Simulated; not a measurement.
# Simulated STM of Fe(100)-(2x1)-Ce surface alloy, part 3 of 3

What would an STM show on Fe(100)-(2x1)-Ce surface alloy at several biases?

Plane-wave DFT, PBE-D3(BJ), built-in PAW (the session's first sound run).

So far, work function, upper face (eV): step 2 (relaxation) 2.98.

In doubt: a part-filled 4f shell, where there is one, can sit in one of many states, so energies may not be the lowest and differences between runs may mislead.

**3. Images and spectra (continued)**

Level of this step: plane-wave DFT, PBE-D3(BJ), built-in PAW; Tersoff-Hamann images.

Band density in the ca plane at fractional y = 0.000, with atoms of Fe and Ce within 0.2 Å of it.

Ten steps, logarithmic in the rise over the least value, from '0' (0.0 Å⁻³) to '9' (1.4 Å⁻³), each cell a mean:
```
00124775211268862113787421100000000000000000
00113443111234442112344221100000000000000000
00011111101111111011222211100000000000000000
00011111000111111111111221100000000000000000
00011211111111111111112332100000000000000000
00113443111234442111125543100000000000000000
00124785211258862111358864200000000000000000
00125885211269962112368874200000000000000000
00124664211257752111246753100000000000000000
00012222111122221111113432100000000000000000
00011111100111111111112222100000000000000000
00011111100111111111111211100000000000000000
00012222111122221111232221100000000000000000
00124664211257752113565321100000000000000000
00125885211169961114797421100000000000000000
```
Columns run along c (16.0 Å, from fractional 0.27 to 0.93 of the cell), rows up along a (5.7 Å). Atoms in or near the plane, at fractional coordinates: Fe at (0.35, 0.00), Fe at (0.35, 0.50), Fe at (0.47, 0.00), Fe at (0.47, 0.50), Fe at (0.58, 0.00), Ce at (0.61, 0.50).

By hand: a state at energy E under a flat barrier decays with κ = 0.512 √(barrier in eV) Å⁻¹. For the window at +0.2 V the mean barrier is 2.97 − (+0.10) = 2.87 eV, so κ = 0.87 Å⁻¹ for states at the zone centre; the fit gives 0.89 Å⁻¹. It is larger, as for states with momentum along the surface, which decay faster.

Over the biases and setpoints the corrugation runs from 0.019 to 0.88 Å.

**4. A changed input**

A run with a changed input: it repeats the earlier run that gave the images with kpoints.mp_grid.grid from [10, 20, 1] to [3, 5, 1]; its output block differs too.

File input.yaml:

```yaml
crystal:
  lattice:
    - [5.74, 0.0, 0.0]
    - [0.0, 2.87, 0.0]
    - [0.0, 0.0, 24.192]
  atoms:
    - { symbol: Fe, position: [0.0, 0.0, 0.3513558201], spin: 2.5 }
    - { symbol: Fe, position: [0.5, 0.0, 0.3513558201], spin: 2.5 }
    - { symbol: Fe, position: [0.25, 0.5, 0.4106729497], spin: 2.5 }
    - { symbol: Fe, position: [0.75, 0.5, 0.4106729497], spin: 2.5 }
    - { symbol: Fe, position: [0.0, 0.0, 0.4712374665], spin: 2.5 }
    - { symbol: Fe, position: [0.5, 0.0, 0.4715166255], spin: 2.5 }
    - { symbol: Fe, position: [0.2480457662, 0.5, 0.5285076528], spin: 2.5 }
    - { symbol: Fe, position: [0.7519542338, 0.5, 0.5285076528], spin: 2.5 }
    - { symbol: Fe, position: [0.0, 0.0, 0.5839475033], spin: 2.5 }
    - { symbol: Ce, position: [0.5, 0.0, 0.6076712613] }
magnetization:
  spin_polarized: true
kpoints:
  mp_grid: { grid: [3, 5, 1] }
hamiltonian:
  xc: pbe
  dispersion: d3bj
scf:
  occupations: { method: fermi_dirac, width: 0.05 }
  convergence: { dr2_threshold: 1.0e-09 }
  n_extra_bands: 22
efield:
  axis: 3
  dipole_correction: true
  ramp_position: 0.97
  ramp_width: 0.06
output:
  band_densities: [{ e_range: [-0.7, 0] }, { e_range: [0, 0.7] }]
  write_potential: true
  write_density: true
  volumetric_format: npy
```

Command:

```console
$ dft run input.yaml --threads 4 --pin off --max-ram 6144MiB --backend cpu --events-out ev --progress --plain --runs-dir out
```

Numbers of over 12 decimals in the logs are rounded to 6 here.

The log of the run:

```text
[...]
Crystal: 10 atoms, lattice volume = 398.534 Å³
Basis set: ecut = 420 eV, 7807 PW (Γ)
Bands: 100, of which v1, the nominal top of the filled ones, is band 78 counted from 1 (77 counted from 0)
Symmetry: 4 space group operations
k-points: 6 of 15
[...]
Starting moments: Σ|m| = 22.5 μB on 9 of 10 sites
[...]
SCF iter   1: F=—  HF=-46898.042319 eV  |F-HF|=—  |Δ(HF+E_count)|=         —  Δρ=4.85e-2 (↑2.98e-2 ↓4.85e-2)  dr2=4.30e1  dr2_m=4.31e0  M=21.936 μB ∫|m|=22.985 μB  β_m=1.00  ethr=3.10e-3  p=-0.000 e·Å  D=-1.92e-6 V/Å  ΔV_dip=0.00 eV  dr2_dipole=2.86e0  V_vac-E_F(+/−)=7.43/7.43 eV  ⟨swp⟩=8.2  Hψ=5869  notcnv=0
[...]
SCF iter  33: F=-46898.684440 eV  HF=-46898.684440 eV  |F-HF|=3.49e-10  |Δ(HF+E_count)|=  5.82e-11  Δρ=2.12e-7 (↑2.12e-7 ↓2.07e-7)  dr2=6.56e-10  dr2_m=8.90e-12  M=21.402 μB ∫|m|=24.830 μB  ethr=1.00e-12  p=0.081 e·Å  D=3.70e-2 V/Å  ΔV_dip=-0.89 eV  dr2_dipole=5.96e-11  V_vac-E_F(+/−)=2.98/3.87 eV  ⟨swp⟩=6.9  Hψ=4193  notcnv=0
[...]
SCF 1 converged in 33 iterations: F = -46898.684440 eV  dr2 = 6.56e-10
[...]
SCF converged after 33 iterations
Magnetization: 21.4023 μB (88.7012 up, 67.2988 down)
Absolute magnetization: 24.8314 μB (∫|ρ↑−ρ↓|, with the PAW one-centre terms)
[...]
Per-site moments (μB) at R_I (Å): [(2.979160, 1.025266), (2.979876, 1.025266), (2.428261, 1.025266), (2.428261, 1.025266), (2.595153, 1.010914), (2.420890, 1.014755), (2.079296, 1.000702), (2.079296, 1.000702), (2.514808, 1.000702), (-0.866255, 1.153414)]
Free energy (F): -46898.684440 eV
[...]
Internal energy: -46898.578186 eV  (E = F + TS)
E sigma→0 (E₀):  -46898.631313 eV
Entropy (-TS):   -0.106254 eV (-10.625 meV/atom)
Fermi energy:    3.658032 eV
Dipole field:    D = 0.036986 V/Å  (p = 0.081460 e·Å, saw-weighted, corrected)
Work function:   Φ+ = 2.9803 eV   Φ− = 3.8751 eV
[...]
--- Band table (eV; the first three rows and the last of 12) ---
  k-point 0 ↑: bands = [... 74 lower, 2.1367, 2.1587, 2.2183, 2.3644, 2.3958, 2.5902, 2.6625, 2.7017, ... 18 higher]
  k-point 1 ↑: bands = [... 74 lower, 2.2523, 2.2898, 2.3416, 2.3871, 2.4532, 2.5093, 2.5937, 2.6139, ... 18 higher]
  k-point 2 ↑: bands = [... 74 lower, 2.3786, 2.4716, 2.5188, 2.5391, 2.5809, 2.6414, 2.6753, 2.7243, ... 18 higher]
  k-point 5 ↓: bands = [... 74 lower, 4.3522, 4.4303, 4.4906, 4.5436, 4.6247, 4.7144, 4.7669, 4.9264, ... 18 higher]
--- Band densities, each state counted as filled ---
  window                                       electrons  max residual (eV)  cut levels
  e_range: [-0.7, 0]                 4.200000 + 5.666667             3.2e-6           0
  e_range: [0, 0.7]                  2.466667 + 8.533333             5.7e-6           0
```

Wall time 85 s (4 threads of Arm Neoverse V1, shared host); peak memory 1.3 GiB.

```
                                                   quantity  this run  earlier run  difference
                             work function, upper face (eV)     2.980        2.970       0.011
                             work function, lower face (eV)     3.875        3.832       0.043
                              dipole along the normal (e·Å)   0.08146      0.07855      0.0029
                                          total moment (μB)     21.40        21.16        0.24
                             decay constant at -0.7 V (Å⁻¹)    0.8624       0.8845      -0.022
               corrugation at -0.7 V, setpoint from 3 Å (Å)    0.1007       0.1446      -0.044
corrugation at -0.7 V, setpoint from 3 Å, polarised tip (Å)    0.1482       0.1098       0.038
                             decay constant at +0.7 V (Å⁻¹)    0.7916       0.7887      0.0029
               corrugation at +0.7 V, setpoint from 3 Å (Å)    0.4757       0.5107      -0.035
```

What moves beyond 0.01 in its unit (for the dipole 0.5 % and 5e-5 e·Å, for corrugations under 0.1 Å a tenth of their size): total moment (+0.24 μB), dipole along the normal (+0.00291 e·Å), corrugation at -0.7 V, setpoint from 3 Å (-0.0439 Å), work function, lower face (+0.0427 eV) and corrugation at -0.7 V, setpoint from 3 Å, polarised tip (+0.0384 Å), among others.

The change shows in the results, which are not taken further.

**5. A changed input**

Another changed input: it repeats the earlier run that gave the images with kpoints.mp_grid.grid from [10, 20, 1] to [7, 13, 1] and total_charge to 1; its output block differs too.

Changes to input.yaml since step 4:

```diff
@@ -19,3 +19,3 @@
 kpoints:
-  mp_grid: { grid: [3, 5, 1] }
+  mp_grid: { grid: [7, 13, 1] }
 hamiltonian:
@@ -37 +37,2 @@
   volumetric_format: npy
+total_charge: 1
```

The log of the run:

```text
Error: efield: with total_charge ≠ 0 without external_charges — the saw-weighted dipole of a charged cell depends on the ramp position (the isolated-slab reference a dipole correction restores does not exist for a charged slab), so the field energy is ill-defined under the jellium convention; neutralise the cell or drop the efield: block, which crystal.periodic lets a charged slab do
```

Run time: 0.03 s. Hardware: 4 threads; peak memory 0.032 GiB.

The program refused the input before any cycle.

The program's message: “Error: efield: with total_charge ≠ 0 without external_charges — the saw-weighted dipole of a charged cell depends on the ramp position (the isolated-slab reference a dipole correction restores does no …”

**6. Results**

```
work function                                                       : 2.97 eV
filled states, sample bias -0.2 V, setpoint the mean density at 3 Å : corrugation 0.55 Å, highest over Fe
filled states, sample bias -0.2 V, setpoint the mean density at 5 Å : corrugation 0.15 Å, highest 1.4 Å off the nearest upper atom (Fe)
filled states, sample bias -0.7 V, setpoint the mean density at 3 Å : corrugation 0.14 Å, highest over Fe
filled states, sample bias -0.7 V, setpoint the mean density at 5 Å : corrugation 0.039 Å, highest 1.5 Å off the nearest upper atom (Fe)
filled states, sample bias -1.5 V, setpoint the mean density at 3 Å : corrugation 0.10 Å, highest 1.4 Å off the nearest upper atom (Ce)
filled states, sample bias -1.5 V, setpoint the mean density at 5 Å : corrugation 0.019 Å, highest over Fe
empty states, sample bias +0.2 V, setpoint the mean density at 3 Å  : corrugation 0.56 Å, highest 1.4 Å off the nearest upper atom (Fe)
empty states, sample bias +0.2 V, setpoint the mean density at 5 Å  : corrugation 0.36 Å, highest 1.4 Å off the nearest upper atom (Fe)
empty states, sample bias +0.7 V, setpoint the mean density at 3 Å  : corrugation 0.51 Å, highest 1.4 Å off the nearest upper atom (Ce)
empty states, sample bias +0.7 V, setpoint the mean density at 5 Å  : corrugation 0.18 Å, highest 1.4 Å off the nearest upper atom (Ce)
empty states, sample bias +1.5 V, setpoint the mean density at 3 Å  : corrugation 0.88 Å, highest 1.4 Å off the nearest upper atom (Ce)
empty states, sample bias +1.5 V, setpoint the mean density at 5 Å  : corrugation 0.45 Å, highest 1.4 Å off the nearest upper atom (Ce)
```

In words: The bright spots lie over Fe or, by bias and height, over a site between the upper atoms in the filled states and over a site between the upper atoms in the empty states, with corrugations from 0.019 to 0.88 Å. Between 3 and 5 Å the density falls as exp(−2κz) with κ from 0.71 to 0.92 Å⁻¹, so the current drops by a factor of 4.1 to 6.3 per ångström. A spin-polarised tip changes the corrugation; over all biases run the largest change is from 0.55 to 0.41 Å. The Tersoff-Hamann model takes an s-wave tip and leaves out forces between tip and sample. The in-plane cell was held at the value typed in, not relaxed. The magnetic order is the one reached from the typed start; other orders were not compared. Spin-orbit coupling is left out, which matters for the bands of elements this heavy. The program flags that a lower electronic or magnetic state may exist in some of these runs, so differences between them are in doubt.

[Logs are printed without paths, hosts, clocks, repeated set-up lines and the standing remarks that a program may print on its own settings, such as how far it seeks lower states.]

[Hosts, paths, dates, database ids (printed as entryN), source tags and the programs' standing remarks are cut or masked in the printed files.]
